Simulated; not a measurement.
LiY (built on the sites of a database entry of ScAg), space group Pm-3m: vibrational modes at Γ.

Computed with an electronic-structure code: DFT LDA, scalar-relativistic, plane waves, PAW. Run with cutoff 420 eV, 12×12×12 k-mesh, 2×2×2 q-mesh, Methfessel-Paxton occupations, smearing width 0.2 eV. With no gap, or one that is small against the smearing, the frequencies hang on the k mesh and the smearing, most of all near Kohn anomalies. The starting cell was built on a prototype and not taken from a measurement, so the phase need not exist.

Patterns of degenerate modes are one choice out of their space. Modes at Γ, with each element's share of the kinetic energy:

```tsv
mode	frequency (cm⁻¹)	symmetry	Y %	Li %
1	0.0	acoustic	93	7
2	0.0	acoustic	93	7
3	0.0	acoustic	93	7
4	337.8	T1u	7	93
5	337.8	T1u	7	93
6	337.8	T1u	7	93
```

Displacements in mode 6 (337.8 cm⁻¹), the largest set to 1:
```
Y1  -0.08  0.04  0.00
Li2  1.00 -0.58 -0.04
```

**Question.** Describe the result.

2 atoms give 6 modes, of which three are translations at zero and 3 are optical. In the optical mode the centre of mass rests, so Li takes the share M(Y)/(M(Li) + M(Y)) = 93 % of the kinetic energy. The highest mode in this list at Γ, 337.8 cm⁻¹, is mostly motion of Li (93 % of the kinetic energy).

Measured cost: 17 s on 8 threads of Arm Neoverse V2, shared host (DFPT phonons, LDA, LiY, 2 atoms, k-mesh 12×12×12, cutoff 420 eV, q-mesh 2×2×2).

[Logs are printed without paths, hosts, clocks, repeated set-up lines and the standing remarks that a program may print on its own settings, such as how far it seeks lower states.]

[Hosts, paths, dates, database ids (printed as entryN), source tags and the programs' standing remarks are cut or masked in the printed files.]
